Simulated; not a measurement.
## Cs on Au(111): change of the work function: cost of one run

Plane-wave DFT, PBE, built-in PAW. The cell holds 37 atoms.

File input.yaml:

```yaml
crystal:
  lattice:
    - [8.6549870016, 0.0, 0.0]
    - [4.3274935008, 7.4954386128, 0.0]
    - [0.0, 0.0, 28.8339810554]
  atoms:
    - { symbol: Au, position: [0.0, 0.0, 0.3121317165] }
    - { symbol: Au, position: [0.1111111111, 0.1111111111, 0.393826613] }
    - { symbol: Au, position: [0.2222222222, 0.2222222222, 0.47834514] }
[... 28 atom lines left out ...]
    - { symbol: Au, position: [0.6666666667, 0.3333333333, 0.5650308724] }
    - { symbol: Au, position: [0.6666666667, 0.6666666667, 0.3121317165] }
    - { symbol: Au, position: [0.7777777778, 0.7777777778, 0.393826613] }
    - { symbol: Au, position: [0.8888888889, 0.8888888889, 0.47834514] }
    - { symbol: Au, position: [0.6666666667, 0.6666666667, 0.5650308724] }
    - { symbol: Cs, position: [0.1111111111, 0.1111111111, 0.6878682835] }
kpoints:
  mp_grid: { grid: [4, 4, 1] }
hamiltonian:
  xc: pbe
scf:
  occupations: { method: fermi_dirac, width: 0.1 }
  convergence: { dr2_threshold: 1.0e-08 }
efield:
  axis: 3
  dipole_correction: true
  ramp_position: 0.97
  ramp_width: 0.06
relax:
  f_tol: 0.02
  max_steps: 60
  constraints:
    - { sites: [0, 1, 4, 5, 8, 9, 12, 13, 16, 17, 20, 21, 24, 25, 28, 29, 32, 33] }
output:
  write_potential: true
  write_density: true
  volumetric_format: npy
```

Launch:

```sh
> dft run input.yaml --threads 4 --pin off --max-ram 16384MiB --backend cpu --events-out ev --progress --plain --runs-dir out
```

The cutoff in use is 420 eV. For reference, a run of the same kind (17 atoms, 7 k-points, 188 bands and 16,309 plane waves; 52 SCF cycles) took 3.6 min and 3.6 GiB on the same hardware.

Q: Estimate wall time and peak memory on 4 threads of Arm Neoverse V1, shared host.

A cutoff of 420 eV is a sphere of radius 10.5 Å⁻¹, so a cell of 1871 Å³ holds about V·G³/6π² = 36,556 plane waves. At two electrons a band, the 693 electrons need 347 bands, and 69 more are carried. Symmetry cuts the 4×4×1 mesh from 16 to 4 points. The run has 4 k-points, 416 bands and 36,643 plane waves. Taking the work of a cycle as k-points × spins × bands × plane waves, that is 2.8 times the reference, or 10 min at the reference's 52 cycles. The run needed as many. One copy of the wavefunctions takes 0.91 GiB at 16 bytes a coefficient, against 0.32 GiB in the reference; grids, projectors and work arrays come on top. Measured: about 20 min, with a peak of 10 GiB. The run took longer than the estimate, which leaves out the steps that grow as the square of the band count.

[Logs are printed without paths, hosts, clocks, repeated set-up lines and the standing remarks that a program may print on its own settings, such as how far it seeks lower states.]

[Hosts, paths, dates, database ids (printed as entryN), source tags and the programs' standing remarks are cut or masked in the printed files.]

[Maps of the electrostatic potential energy from the program leave out the sawtooth potential of an applied field or a dipole correction, so their vacuum need not be flat; planar profiles and work functions include it.]
